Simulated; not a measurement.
# Sr3EuAl8Si8 (Eu on 25 % of the Sr sites, one arrangement): unfolded bands, part 3 of 3

Wanted: the spectral function A(k,E) of Sr3EuAl8Si8 (Eu on 25 % of the Sr sites, one arrangement) along the parent's path. Spin–orbit coupling is left out of the bands unless a step names it.

DFT, PBE+U, plane-wave PAW, default files, scalar-relativistic.

So far: The starting structure; Relaxing the atoms; Effective bands.

The structure was built from a prototype and need not be the compound's stable phase.

## 3. Effective bands (continued)

Simulated valence spectra by photon energy, shown to 13 eV, since a deeper line would dwarf them at some energies; the 100 % can be that line's tail at the edge; this run's widths, added to any smearing of the DOS itself: Gaussian 0.15 eV, Lorentzian 0.05 eV plus 0.03 an eV of depth. The intensity by binding energy, zero at the Fermi level; values in % of the maximum within 13 eV:

```
binding energy (eV)  21.2 eV  150 eV  1253.6 eV  1486.7 eV  5950 eV
               -1.0    0.540   0.124      0.152      0.165    0.528
               -0.5    0.950   0.186      0.218      0.233    0.674
                0.0     12.6   0.742      0.909       1.01     3.36
                0.5     33.0    2.59       2.46       2.65     6.58
                1.0     65.0    5.80       5.70       6.09     15.3
                1.5     64.5    10.0       10.2       10.6     20.4
                2.0     96.9    94.4       94.4       94.4     95.0
                2.5     58.8    10.3       10.2       10.7     22.0
                3.0     21.2    3.00       3.12       3.38     10.5
                3.5     21.4    2.47       3.12       3.53     15.0
                4.0     28.4    2.83       4.20       4.89     24.4
                4.5     27.4    2.59       4.17       4.91     25.4
                5.0     20.3    1.84       2.99       3.52     18.0
                5.5     21.6    1.89       3.09       3.64     18.6
                6.0     3.15   0.329      0.596      0.706     3.81
                6.5     1.94   0.235      0.507      0.608     3.57
                7.0     4.14   0.482       1.16       1.41     8.59
                7.5     28.3    3.10       7.66       9.32     57.3
                8.0     15.6    1.81       4.47       5.44     33.7
                8.5     16.3    1.76       4.25       5.16     31.6
                9.0     12.1    1.26       3.06       3.72     22.7
                9.5     9.43    1.02       2.53       3.08     19.1
               10.0     6.39   0.746       1.96       2.39     15.3
               10.5     1.64   0.213      0.638      0.787     5.29
               11.0    0.646   0.102      0.377      0.471     3.34
               11.5        -  0.0774      0.345      0.434     3.19
               12.0        -  0.0697      0.361      0.457     3.44
               12.5        -  0.0693      0.407      0.517     3.96
```

Maxima picked by a test of local sharpness, so broad peaks and shoulders can be missing; peaks within 0.45 eV of a curve's cut are left out. Valence peaks, by row:

```
photon energy (eV)  binding energy (eV)  height (% of the maximum within 13 eV)  main shell  its share (%)
              21.2                 8.55                                   16.47       Si 3s          33.07
              21.2                 7.55                                   29.79       Si 3s          43.94
              21.2                 5.35                                   25.26       Si 3p          32.34
              21.2                 4.45                                   27.48       Si 3p          32.29
              21.2                 3.95                                   29.05       Si 3p          32.86
              21.2                 2.45                                    59.8       Si 3p          33.47
              21.2                    2                                     100       Eu 4f          56.91
              21.2                  1.2                                   78.75       Eu 5d          35.95
               150                17.25                                   9.165       Sr 4p          92.13
               150                    2                                     100       Eu 4f          97.12
              1254                19.25                                   11.88       Eu 5p          86.64
              1254                17.25                                   76.05       Sr 4p          91.36
              1254                 7.55                                   8.028       Si 3s          85.79
              1254                 4.45                                    4.21       Si 3s          33.09
              1254                 3.95                                    4.28       Si 3s          38.21
              1254                    2                                     100       Eu 4f          97.13
              1487                19.25                                   15.97       Eu 5p          87.43
              1487                 17.2                                   96.89       Sr 4p          89.49
              1487                 7.55                                   9.772       Si 3s          86.46
              1487                 5.35                                   4.278       Al 3s          57.45
              1487                 4.45                                   4.946       Si 3s          34.56
              1487                 3.95                                   4.978       Si 3s          40.31
              1487                    2                                     100       Eu 4f          96.77
              5950                19.25                                   193.8       Eu 5p          93.19
              5950                 17.2                                   703.4       Sr 4p          81.55
              5950                  8.5                                   31.89       Si 3s          71.57
              5950                 7.55                                   60.08       Si 3s          89.62
              5950                 5.35                                   21.77       Al 3s           67.5
              5950                 4.45                                    25.6       Si 3s          42.55
              5950                 3.95                                    24.7       Si 3s          51.77
              5950                    2                                     100       Eu 4f          88.19
              5950                  1.2                                   19.34       Eu 5d          22.72
```

Shapes are the site's partial DOS without matrix elements, which overweights lines from ligand s bands. Table of intensity by emission energy less the core level's binding energy, zero at the Fermi level; read off at these points; 7 of 10 lines; values in % of the unpolarised maximum:

```
emission energy less the core level's binding energy (eV)  Si K-beta  Si K-beta, E along x  Si K-beta, E along y  Si K-beta, E along z  Si L2,3  Al K-beta  Al K-beta, E along x
                                                    -21.0      0.197                 0.185                 0.185                 0.220   0.0741      0.234                 0.215
                                                    -20.0      0.355                 0.322                 0.323                 0.418    0.130      0.390                 0.333
                                                    -19.0      0.602                 0.537                 0.538                 0.731    0.230      0.636                 0.518
                                                    -18.0       1.23                  1.08                  1.08                  1.53    0.472       1.27                 0.984
                                                    -17.0       2.17                  1.97                  1.97                  2.56     1.07       2.21                  1.71
                                                    -16.0      0.743                 0.698                 0.698                 0.833    0.280      0.837                 0.727
                                                    -15.0      0.435                 0.415                 0.415                 0.472    0.241      0.623                 0.598
                                                    -14.0      0.421                 0.406                 0.406                 0.451    0.311      0.712                 0.713
                                                    -13.0      0.491                 0.471                 0.471                 0.530    0.462      0.957                 0.981
                                                    -12.0      0.654                 0.611                 0.611                 0.739    0.818       1.49                  1.56
                                                    -11.0       1.15                 0.960                 0.960                  1.53     2.59       3.18                  3.43
                                                    -10.0       3.26                  2.41                  2.41                  4.95     20.5       11.8                  13.6
                                                     -9.0       5.32                  4.81                  4.81                  6.35     42.6       28.5                  32.5
                                                     -8.0       4.69                  4.86                  4.86                  4.34     86.0       48.7                  44.4
                                                     -7.0       4.30                  4.79                  4.79                  3.33     38.4       27.6                  26.4
                                                     -6.0       14.4                  17.7                  17.7                  7.81     4.49       12.2                  12.2
                                                     -5.0       38.0                  44.6                  44.6                  24.9     15.1       24.4                  25.2
                                                     -4.0       47.2                  45.2                  45.2                  51.1     29.7       45.0                  45.6
                                                     -3.0       61.1                  61.0                  61.0                  61.1     9.97       79.6                  74.7
                                                     -2.0       90.2                  87.1                  87.0                  96.4     9.10       90.5                  87.0
                                                     -1.6       97.0                  88.4                  88.4                   114     8.33       76.1                  76.5
                                                     -1.3       99.9                  87.5                  87.5                   125     7.42       65.1                  66.2
                                                     -1.0       94.3                  81.9                  81.9                   119     5.71       52.5                  54.1
                                                      0.0       31.3                  29.8                  29.8                  33.2     1.43       14.3                  15.6
                                                      1.0       5.68                  5.32                  5.33                  6.24    0.181       3.28                  3.35
```

Sums over each group's atoms; left-over states aren't shared out by site. Site centres, by row:

```
group  element  shell  occupied states  centre of occupied part (eV)  centre up to the window's top (eV)
   Eu       Eu     6s           0.4302                        -4.859                              -2.603
   Eu       Eu     5p             5.85                        -18.12                              -18.12
   Eu       Eu     5d            1.613                         -3.39                             -0.6593
   Eu       Eu     4f            6.981                        -1.999                              -1.982
   Sr       Sr     5s            1.233                        -4.952                              -2.678
   Sr       Sr     4p            17.54                        -17.24                              -17.24
   Sr       Sr     5p           0.3698                         -4.51                              -3.996
   Si       Si     3s            10.28                         -7.07                              -6.113
   Si       Si     3p            27.17                        -2.793                              -2.313
   Al       Al     3s            6.731                        -5.963                              -3.523
   Al       Al     3p            15.56                        -4.301                              -2.676
```

Recipe: projected DOS times atomic cross section and asymmetry factor (linear light, 54.7° from the polarisation), occupied states only, Fermi edge at 300 K, a Lorentzian width of 0.05 eV growing by 0.03 eV per eV of binding energy, and a resolution of 0.15 eV. Curves are cut 10 eV under the photon energy, above any shell that the free atom's threshold puts out of reach, or at the lower edge of the window: 11.2 eV at 21.2 eV, 21.1 eV at 150 eV, 21.1 eV at 1253.6 eV, 21.1 eV at 1486.7 eV and 21.1 eV at 5950 eV. A star in tables and legends marks shells that hold the states left over by the projection (1.2 % of the filled ones), a stand-in for orbitals that the files don't project on. Matrix elements of the solid and inelastic losses aren't modelled, nor non-dipole terms, which matter above 3 keV.

How the area divides among the shells (%):

```
 shell  21.2 eV  150 eV  1253.6 eV  1486.7 eV  5950 eV
 Al 3s      6.8     2.6        3.3        3.4      3.4
 Al 3p      7.0     4.0        1.0        0.9      0.2
 Eu 5p      0.0     2.5       12.9       14.8     31.9
 Eu 5d     27.5     0.1        1.2        1.3      1.0
 Eu 4f      9.4    60.2       27.3       22.9      3.5
 Si 3s      8.6     5.9        7.7        8.0      8.5
 Si 3p     26.1    13.0        3.9        3.5      1.0
 Sr 4p      0.0    11.2       41.8       44.5     49.3
Sr 4d*     13.8     0.3        0.3        0.3      0.1
```

States with weight above 0.08 nearest the zero at M of the zone, within the window kept, -8.8 to 2.8 eV (levels that the program groups as degenerate share a row):

```
E (eV)  weight, total  spin
 -2.02           0.25    up
 -2.00           0.25    up
 -1.98           0.28    up
 -1.90           0.36    up
 -1.20           0.98    up
 -1.18           1.00  down
 -0.22           0.99    up
 -0.17           1.00  down
  1.86           0.88    up
  1.98           1.00  down
```

The largest force component on a free atom is 0.028 eV/Å, so the atoms are at rest for these settings too. At the Fermi level the DOS is 2.45 states/eV a cell, and on the broadened curves Si 3p holds 48 % of the total there.

## 4. Results

| Property | Result |
| --- | --- |
| least gap of the main run, on its meshes and path | under 0.05 eV or none |
| weight of the stored levels near the edges (6 eV each way at most) held by levels of under half a state | 13 %, in 12.0 levels a point |
| strongest listed peak within 13 eV of the zero, at 1486.7 eV | 2.0 eV binding, mostly Eu 4f |
| strongest listed peak within 13 eV of the zero, at 21.2 eV | 2.0 eV binding, mostly Eu 4f |
| Eu 4f centre of the filled part | -2.00 eV (7.0 states an atom) |

In words: In Sr3EuAl8Si8 (Eu on 25 % of the Sr sites, one arrangement), 80 % of the unfolded weight of the stored levels near the edges (6 eV each way at most) lies in levels of weight 0.8 or more, which follow one band of the small cell, and 13 % in levels under 0.5 (counting the strongest levels, 40 or so a point); close or degenerate levels can share a band's weight without a visible splitting, and the cell has no clear gap on its mesh. At 21.2 eV the valence spectrum has its highest listed peaks within 10.8 eV at 1.2 eV (mixed, Eu 5d leading), 2.0 eV (Eu 4f), 2.5 eV (mixed, Si 3p leading), 4.0 eV (mixed, Si 3p leading) and 7.5 eV (mixed, Si 3s leading). At 1486.7 eV the valence spectrum has its highest listed peak within 13 eV at 2.0 eV (Eu 4f). The shell named is the one with most of the intensity, cross sections included, not always the one with most states there. The state is magnetic, reached from one typed start; no other magnetic start was tried. Band theory can't give the multiplets or the screened and unscreened peaks that open f shells show in photoemission, so the f part is a rough guide. Spin–orbit coupling is left out, which matters for the heavy atoms here. Point labels of the unfolded spectra are those of the small cell's ideal zone; band tables of other cells use their own zones, and a strained cell shifts the points a little. One cell of 20 atoms and one direction of each star were sampled; over many such cells the split levels would merge into broadened bands.

What the underlying runs cost (PBE+U, spin-polarised, Sr3EuAl8Si8, 20 atoms, k-mesh 6×6×6, cutoff 420 eV), all on 8 threads of Intel Xeon at 2.60GHz (Ice Lake), shared host:

| run | wall time |
| --- | --- |
| relaxation of atoms | 2.9 min |
| SCF, states at listed k-points, fields at the nuclei and DOS | 2.3 min |

[Logs are printed without paths, hosts, clocks, repeated set-up lines and the standing remarks that a program may print on its own settings, such as how far it seeks lower states.]

[Hosts, paths, dates, database ids (printed as entryN), source tags and the programs' standing remarks are cut or masked in the printed files.]

[Maps of the electrostatic potential energy from the program leave out the sawtooth potential of an applied field or a dipole correction, so their vacuum need not be flat; work functions include it.]
